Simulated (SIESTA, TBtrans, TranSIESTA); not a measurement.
# Green-function transport: 3 W atoms in a Li chain (relaxed at zero bias, lead layers held), part 4 of 6

Aim: the current through 3 W atoms in a Li chain (relaxed at zero bias, lead layers held) as the bias grows, with the potential solved under bias. The current runs along the third cell vector; the first and last atoms are layers of the leads.

SIESTA 5.4.2, TranSIESTA 5.4.2 and TBtrans 5.4.2; PBE, numerical atomic orbitals (DZP), PseudoDojo norm-conserving files converted to PSML; Green functions with half-infinite leads (the session's first sound run).

So far, conductance (G₀): step 5 (transmission at zero bias, case first run) 0.149. Also open channels of the lead: step 5 0.999.

### 6. The open system under bias, case first run, bias 0.1 V

This step: PBE, numerical atomic orbitals (DZP), PseudoDojo norm-conserving files converted to PSML; open system by non-equilibrium Green functions (TranSIESTA 5.4.2).

The lower lead's level is set to +0.05 eV and the upper one's to -0.05 eV. The run starts from the density of the voltage before, since a large jump in bias often fails to converge.

Contents of DEV.fdf:

```
SystemLabel DEV
NumberOfAtoms 13
NumberOfSpecies 2
%block ChemicalSpeciesLabel
  1 3 Li
  2 74 W
%endblock ChemicalSpeciesLabel
LatticeConstant 1.0 Ang
%block LatticeVectors
  9.000000 0.000000 0.000000
  0.000000 9.000000 0.000000
  0.000000 0.000000 36.001600
%endblock LatticeVectors
AtomicCoordinatesFormat Ang
%block AtomicCoordinatesAndAtomicSpecies
  4.500000 4.500000 1.475000 1
  4.500000 4.500000 4.425000 1
  4.500000 4.500000 7.375000 1
  4.500000 4.500000 10.236788 1
  4.500000 4.500000 13.101468 1
  4.500000 4.500000 15.798036 2
  4.500000 4.500000 18.000778 2
  4.500000 4.500000 20.203522 2
  4.500000 4.500000 22.900096 1
  4.500000 4.500000 25.764780 1
  4.500000 4.500000 28.626600 1
  4.500000 4.500000 31.576600 1
  4.500000 4.500000 34.526600 1
%endblock AtomicCoordinatesAndAtomicSpecies
XC.Functional GGA
XC.Authors PBE
PAO.BasisSize DZP
PAO.EnergyShift 0.01 Ry
PAO.SplitNorm 0.15
Mesh.Cutoff 300 Ry
ElectronicTemperature 300 K
Spin non-polarized
MaxSCFIterations 120
SCF.MustConverge true
SCF.DM.Tolerance 0.002
SCF.H.Tolerance 0.03 eV
TS.SCF.DM.Tolerance 0.0001
TS.SCF.H.Tolerance 3.675e-04 Ry
SCF.Mixer.Method Pulay
SCF.Mixer.Weight 0.1
SCF.Mixer.History 4
WriteMullikenPop 1
PAO.Polarization.NonPerturbative true
%block kgrid.MonkhorstPack
  1 0 0 0.0
  0 1 0 0.0
  0 0 5 0.0
%endblock kgrid.MonkhorstPack
%block TS.Elecs
  Left
  Right
%endblock TS.Elecs
%block TS.Elec.Left
  HS ELEC.TSHS
  DM-init bulk
  chemical-potential Left
  semi-inf-direction -A3
  electrode-position 1
  bulk true
  Eta 0.0001 eV
  Out-of-core true
  tbt.Out-of-core false
%endblock TS.Elec.Left
%block TS.Elec.Right
  HS ELEC.TSHS
  DM-init bulk
  chemical-potential Right
  semi-inf-direction +A3
  electrode-position end -1
  bulk true
  Eta 0.0001 eV
  Out-of-core true
  tbt.Out-of-core false
%endblock TS.Elec.Right
%block TS.ChemPots
  Left
  Right
%endblock TS.ChemPots
%block TS.ChemPot.Left
  mu V/2
  contour.eq
    begin
      C-Left
      T-Left
    end
%endblock TS.ChemPot.Left
%block TS.Contour.C-Left
  part circle
  from -100.0 eV + V/2 to -10 kT + V/2
  points 40
  method g-legendre
%endblock TS.Contour.C-Left
%block TS.Contour.T-Left
  part tail
  from prev to inf
  points 10
  method g-fermi
%endblock TS.Contour.T-Left
%block TS.ChemPot.Right
  mu -V/2
  contour.eq
    begin
      C-Right
      T-Right
    end
%endblock TS.ChemPot.Right
%block TS.Contour.C-Right
  part circle
  from -100.0 eV - V/2 to -10 kT - V/2
  points 40
  method g-legendre
%endblock TS.Contour.C-Right
%block TS.Contour.T-Right
  part tail
  from prev to inf
  points 10
  method g-fermi
%endblock TS.Contour.T-Right
TS.Elecs.Neglect.Principal true
TS.Contours.Eq.Pole 2.5 eV
%block TS.Contours.nEq
  neq
%endblock TS.Contours.nEq
%block TS.Contour.nEq.neq
  part line
  from -|V|/2 - 5 kT to |V|/2 + 5 kT
  delta 0.02 eV
  method mid-rule
%endblock TS.Contour.nEq.neq
SaveElectrostaticPotential true
DM.UseSaveDM true
SolutionMethod transiesta
TS.Voltage 0.1 eV
TS.SCF.dQ.Converge false
TS.Contours.nEq.Eta 0.005 eV
```

The run is started by

```
OMP_NUM_THREADS=1 mpirun -n 4 siesta DEV.fdf > main.scf0.1.out
```

What it wrote:

```text
[set-up: chosen lines alone; mixer, timer, moment and ruler lines and repeats of a warning are left out throughout]
                           *  WELCOME TO SIESTA  *
reinit: Reading from file DEV.fdf
reinit: System Label: DEV
Semicore shell(s) with  2 electrons included in the valence for Li
Semicore shell(s) with  8 electrons included in the valence for W
# WARNING: This information might be incomplete!
siesta: System type = bulk
initatomlists: Number of atoms, orbitals, and projectors:     13   117   176
redata: Spin configuration                          = none
redata: Mesh Cutoff                                 =   300.0000 Ry
redata: Max. number of SCF Iter                     =      120
Total number of electrons:    72.000000
siesta: k-grid: Number of k-points = 3
ts: Voltage                                         =    0.1000 Volts
ts: Electronic temperature                          =  300.000000 K
ts: Solution method                                 =    BTD
ts:           >> Electrodes <<
ts: >> Left
ts:   Semi-infinite direction for electrode         = negative wrt. E3
ts:   Chemical shift                                =    0.050000 eV
ts:   Electronic temperature                        =  300.000000 K
ts:   Bulk H, S in electrode region                 =    T
ts: >> Right
ts:   Semi-infinite direction for electrode         = positive wrt. E3
ts:   Chemical shift                                =   -0.050000 eV
ts:   Electronic temperature                        =  300.000000 K
ts:   Bulk H, S in electrode region                 =    T
ts:            >> Residual contour <<
ts:    Number of poles                              =   16
ts:    Number of poles                              =   16
ts:          >> Equilibrium contour <<
ts:         >> non-Equilibrium contour <<
 Left principal cell is perfect!
 Right principal cell is perfect!
Attempting to read DM, EDM from TSDE file... Succeeded...
                     *  WELCOME TO TRANSIESTA  *
InitMesh: MESH = 96 x 96 x 384 = 3538944
InitMesh: Mesh cutoff (required, used) =   300.000   314.428 Ry
[...]
transiesta: Charge distribution, target =     72.00000
Total charge                  [Q]  :     72.02879
Device                        [D]  :     53.54293
Left                          [E1] :     8.48522
Left                 / device [C1] :     0.50032
Right                         [E2] :     8.48522
Right                / device [C2] :     0.50032
Other                         [O]  :      0.51478
Excess charge                [dQ]  :  2.87916E-02
ts-q:         D        E1        C1        E2        C2         dQ
ts-q:    53.650     8.485     0.505     8.485     0.500  0.140E+00
[...]
iscf     Eharris(eV)        E_KS(eV)     FreeEng(eV)     dDmax    Ef(eV) dHmax(eV)
ts-scf:    1    -8200.920850    -8200.750760    -8200.750760  0.054380 -3.425717  1.835773
ts-q:    52.905     8.485     0.492     8.485     0.510 -0.608E+00
ts-scf:    2    -8190.947833    -8197.281241    -8197.281241  0.183471 -3.425717  7.369047
ts-q:    53.473     8.485     0.497     8.485     0.505 -0.393E-01
ts-scf:    3    -8202.537456    -8200.208725    -8200.208725  0.131572 -3.425717  1.001763
ts-q:    53.563     8.485     0.499     8.485     0.503  0.506E-01
ts-scf:    4    -8200.809536    -8200.527132    -8200.527132  0.025860 -3.425717  0.263163
ts-q:    53.542     8.485     0.499     8.485     0.503  0.291E-01
ts-scf:    5    -8200.384008    -8200.456424    -8200.456424  0.004967 -3.425717  0.083012
ts-q:    53.528     8.485     0.499     8.485     0.502  0.154E-01
ts-scf:    6    -8200.363097    -8200.410614    -8200.410614  0.004391 -3.425717  0.161942
ts-q:    53.534     8.485     0.499     8.485     0.502  0.214E-01
ts-scf:    7    -8200.453180    -8200.431879    -8200.431879  0.003328 -3.425717  0.094340
ts-q:    53.541     8.485     0.500     8.485     0.502  0.279E-01
ts-scf:    8    -8200.477492    -8200.454799    -8200.454799  0.003392 -3.425717  0.029500
ts-q:    53.522     8.485     0.500     8.485     0.502  0.916E-02
ts-scf:    9    -8200.328031    -8200.392693    -8200.392693  0.011947 -3.425717  0.244285
ts-q:    53.528     8.485     0.500     8.485     0.502  0.146E-01
ts-scf:   10    -8200.430530    -8200.411546    -8200.411546  0.001938 -3.425717  0.173292
ts-q:    53.559     8.485     0.500     8.485     0.502  0.454E-01
ts-scf:   11    -8200.607077    -8200.511906    -8200.511906  0.016948 -3.425717  0.236183
ts-q:    53.564     8.485     0.500     8.485     0.502  0.512E-01
ts-scf:   12    -8200.550198    -8200.531322    -8200.531322  0.001403 -3.425717  0.292021
ts-q:    53.526     8.485     0.499     8.485     0.502  0.126E-01
[... 72 further cycles ...]
ts-scf:   85    -8200.452499    -8200.457190    -8200.457190  0.000930 -3.425717  0.008671
ts-q:    53.541     8.485     0.499     8.485     0.502  0.274E-01
ts-scf:   86    -8200.456144    -8200.456667    -8200.456667  0.000102 -3.425717  0.010607
ts-q:    53.545     8.485     0.499     8.485     0.502  0.317E-01
ts-scf:   87    -8200.484594    -8200.470677    -8200.470677  0.002868 -3.425717  0.045694
ts-q:    53.545     8.485     0.499     8.485     0.502  0.317E-01
ts-scf:   88    -8200.471114    -8200.470896    -8200.470896  0.000150 -3.425717  0.045894
ts-q:    53.547     8.485     0.499     8.485     0.502  0.335E-01
ts-scf:   89    -8200.482292    -8200.476610    -8200.476610  0.001217 -3.425717  0.068131
ts-q:    53.541     8.485     0.499     8.485     0.502  0.282E-01
ts-scf:   90    -8200.442192    -8200.459469    -8200.459469  0.003434 -3.425717  0.000892
ts-q:    53.541     8.485     0.499     8.485     0.502  0.274E-01
ts-scf:   91    -8200.454238    -8200.456858    -8200.456858  0.000489 -3.425717  0.010244
ts-q:    53.537     8.485     0.499     8.485     0.502  0.234E-01
ts-scf:   92    -8200.430049    -8200.443526    -8200.443526  0.002339 -3.425717  0.059903
ts-q:    53.539     8.485     0.499     8.485     0.502  0.256E-01
ts-scf:   93    -8200.457983    -8200.450749    -8200.450749  0.001377 -3.425717  0.034010
ts-q:    53.541     8.485     0.499     8.485     0.502  0.281E-01
ts-scf:   94    -8200.467645    -8200.459203    -8200.459203  0.001614 -3.425717  0.001084
ts-q:    53.541     8.485     0.499     8.485     0.502  0.280E-01
ts-scf:   95    -8200.458344    -8200.458774    -8200.458774  0.000118 -3.425717  0.002808
ts-q:    53.541     8.485     0.499     8.485     0.502  0.280E-01
ts-scf:   96    -8200.458945    -8200.458859    -8200.458859  0.000022 -3.425717  0.002628
SCF Convergence by DM+H criterion
max |DM_out - DM_in|         :     0.0000224009
max |H_out - H_in|      (eV) :     0.0026284570
     Q(TS) - Q(dev)          :     0.0280407844
SCF cycle converged after 96 iterations
[...]
siesta: E_KS(eV) =            -8115.9291
[...]
Max    0.093072    constrained
[...]
Max    0.093072    constrained
[...]
transiesta: Charge distribution, target =     72.00000
Total charge                  [Q]  :     72.02804
Device                        [D]  :     53.54117
Left                          [E1] :     8.48522
Left                 / device [C1] :     0.49945
Right                         [E2] :     8.48522
Right                / device [C2] :     0.50219
Other                         [O]  :      0.51478
Excess charge                [dQ]  :  2.80408E-02
[...]
siesta: Final energy (eV):
siesta:  Band Struct. =   -2368.986777
siesta:       Kinetic =    3088.379601
siesta:       Hartree =    7619.153784
siesta:         Edftu =       0.000000
siesta:       Eso     =       0.000000
siesta:    Ext. field =       0.000000
siesta:         Exch. =   -1677.832803
siesta:         Corr. =    -106.938321
siesta:     Bulk bias =       0.000000
siesta:   Exch.-corr. =   -1784.771123
siesta:  Ion-electron =  -19210.419857
siesta:       Ion-ion =    2171.728463
siesta:       Ekinion =       0.000000
siesta: D3 dispersion =       0.000000
siesta:         Total =   -8115.929132
ts:         E-dN  =      -0.139478
ts:     Band Stru =   -1730.249549
ts:       Kinetic =    2243.676469
ts:      Ion-elec =  -18450.246452
ts:         Total =   -8200.458859
siesta:         Fermi =      -3.425717
siesta: Atomic forces (eV/Ang):
siesta:      1    0.000000   -0.000000   -0.018220
siesta:      2   -0.000000   -0.000000    0.039871
siesta:      3   -0.000000   -0.000000   -0.012745
siesta:      4   -0.000000   -0.000000   -0.087879
siesta:      5    0.000000   -0.000000   -0.049154
siesta:      6   -0.000000    0.000000    0.081546
siesta:      7    0.000000   -0.000000   -0.093072
siesta:      8    0.000000    0.000000    0.068484
siesta:      9    0.000000    0.000000   -0.004411
siesta:     10    0.000000   -0.000000    0.068801
siesta:     11   -0.000000    0.000000    0.036398
siesta:     12   -0.000000   -0.000000   -0.018753
siesta:     13   -0.000000   -0.000000   -0.014596
siesta: ----------------------------------------
siesta:    Tot   -0.000000    0.000000   -0.003728
[...]
WARNING: BASIS_ENTHALPY and BASIS_HARRIS_ENTHALPY files are deprecated. They will be removed in future releases.
[...]
Mulliken Atomic Populations:
Atom #   charge [q] valence [e]  Species
     1    -0.000001    3.000001  Li
     2    -0.002970    3.002970  Li
     3     0.010633    2.989367  Li
     4     0.040197    2.959803  Li
     5    -0.183828    3.183828  Li
     6     0.205671   13.794329  W
     7    -0.166130   14.166130  W
     8     0.193426   13.806574  W
     9    -0.183850    3.183850  Li
    10     0.052519    2.947481  Li
    11     0.008363    2.991637  Li
    12    -0.002069    3.002069  Li
    13    -0.000001    3.000001  Li
--------------------
 Total    -0.028041
dhscf: Vacuum level (max, mean) =    0.088833   -0.036242 eV
[...]
Job completed
Job completed
```

It took 85 s on 4 MPI ranks of Arm Neoverse V2, shared host; peak memory 1.2 GiB.

This step gave:

```
excess charge of the open region : 0.028 e
```

The potential energy less that at 0 V, bias 0.1 V oscillates, so the rows of the table below give means over windows of 2 Å about each position, cut where the curve ends. Its maxima inside the range that stand out by 2 % of the span (Å: eV): 7.7: 0.0581, 13.8: 0.0924, 17.2: 0.0167, 20.5: 0.0327, 25.6: -0.0170. Its minima: 10.8: 0.0178, 15.5: -0.0238, 18.8: -0.00911, 22.3: -0.0940, 29.1: -0.0621.

Electrostatic, mean over the points within 1.5 Å of the atoms' projections. The potential energy less that at 0 V, bias 0.1 V by z; means over each step:

z (Å), potential energy less that at 0 V, bias 0.1 V (eV) and a bar from the least value:
```
        0     0.0500 #########################
        2     0.0501 #########################
        4     0.0509 ##########################
        6     0.0549 ##########################
        8     0.0561 ###########################
       10     0.0289 #####################
       12     0.0381 #######################
       14     0.0717 ##############################
       16    -0.0028 ##############
       18     0.0043 ################
       20     0.0126 #################
       22    -0.0694 
       24    -0.0480 #####
       26    -0.0251 #########
       28    -0.0561 ###
       30    -0.0584 ##
       32    -0.0522 ####
       34    -0.0507 ####
```

The open region is not held to a fixed charge; it ends 0.028 electron over neutrality, which is small. Over a third of the bias falls in the electrode layers or within 2 Å of them; a longer scattering region was not tried.

### 7. Transmission and current under bias, case first run, bias 0.1 V

This step: PBE, numerical atomic orbitals (DZP), PseudoDojo norm-conserving files converted to PSML; open system by non-equilibrium Green functions (TBtrans 5.4.2).

The transmission is formed anew from the Hamiltonian under bias, and the current is its integral weighted by the difference of the leads' Fermi functions.

Contents of TBT.fdf:

```
TS.Voltage 0.1 eV
%block TBT.k
  1 0 0 0.0
  0 1 0 0.0
  0 0 1 0.0
%endblock TBT.k
%block TBT.Contour.line
  from -2.0125 eV to 2.0125 eV
  delta 0.025 eV
  method mid-rule
%endblock TBT.Contour.line
TBT.T.Bulk true
TBT.DOS.Gf true
TBT.T.Eig 3
TBT.Elecs.Eta 0.0001 eV
TBT.DOS.A true
TBT.Current.Orb true
%include DEV.fdf
```

The run is started by

```
OMP_NUM_THREADS=1 mpirun -n 4 tbtrans TBT.fdf > main.tbt0.1.out
```

What it wrote:

```text
[set-up: chosen lines alone; mixer, timer, moment and ruler lines and repeats of a warning are left out throughout]
                           *  WELCOME TO TBtrans  *
reinit: Reading from file TBT.fdf
reinit: System Label: DEV
tbt: Number of transport k-points = 1
tbt: Electronic temperature (reference)             =  300.0000 K
tbt: Voltage                                        =    0.1000 Volts
tbt:           >> Electrodes <<
tbt: >> Left
tbt:   Chemical shift                               =    0.050000 eV
tbt:   Electronic temperature                       =  300.000000 K
tbt:   Electrode self-energy imaginary Eta          =  0.1000E-03 eV
tbt: >> Right
tbt:   Chemical shift                               =   -0.050000 eV
tbt:   Electronic temperature                       =  300.000000 K
tbt:   Electrode self-energy imaginary Eta          =  0.1000E-03 eV
ts:              >> TBtrans contour <<
 Left principal cell is perfect!
 Right principal cell is perfect!
Region (7): [A]-device
  [ 4 -- 10 ]
  [ 1 -- 3 ]
  [ 4 -- 5 ]
  [ 11 -- 13 ]
  [ 9 -- 10 ]
Region (2): [TRI] device region
tbt: [memory] sum of electrode and sparse: 396.668 kB
tbt: Estimated file size of DEV.TBT.nc: 3.815 MB
[...]
Currents (ensure entire Fermi function window):
Left -> Right, V [V] / I [A]: 0.100000     V / 0.730978E-06 A
Left -> Right, V [V] / P [W]: 0.100000     V / -.417344E-07 W
```

Run time: 0.68 s. Hardware: 4 MPI ranks; peak memory 0.19 GiB.

This step gave:

* transmission at the Fermi level: 0.1133
* current: 1.46e-6 A, both spins

One spin; bias 0.1 V; set to 0 where a lead has no channel. Transmission against energy, zero at the mean Fermi level:

```
energy (eV)  transmission
     -2.000             0
     -1.900             0
     -1.800             0
     -1.700             0
     -1.600             0
     -1.500             0
     -1.400             0
     -1.300             0
     -1.200             0
     -1.100             0
     -1.000             0
     -0.900             0
     -0.800             0
     -0.700             0
     -0.600        0.0708
     -0.500         0.144
     -0.400         0.233
     -0.300         0.325
     -0.200         0.389
     -0.150         0.397
     -0.100         0.373
      0.000         0.113
      0.100         0.517
      0.200         0.906
      0.250         0.921
      0.300         0.910
      0.400         0.834
      0.500         0.700
      0.600         0.542
      0.700         0.397
      0.800         0.282
      0.900         0.200
      1.000         0.141
      1.100        0.0991
      1.200        0.0679
      1.300        0.0432
      1.400        0.0222
      1.500        8.0e-4
      1.600          1.85
      1.650          2.00
      1.700          1.95
      1.800          1.60
      1.900          1.17
      2.000         0.805
```

The current is 1.46 μA for both spins, so I/V is 0.189 G0. TBtrans prints one spin, half of that.

(Continued in part 5 of 6.)

[Logs are printed without paths, hosts, clocks, repeated set-up lines and the standing remarks that a program may print on its own settings, such as how far it seeks lower states.]

[Hosts, paths, dates, database ids (printed as entryN), source tags and the programs' standing remarks are cut or masked in the printed files.]

[The hand estimate by Mott's formula is printed only where it lies within 25 % of the full integral.]
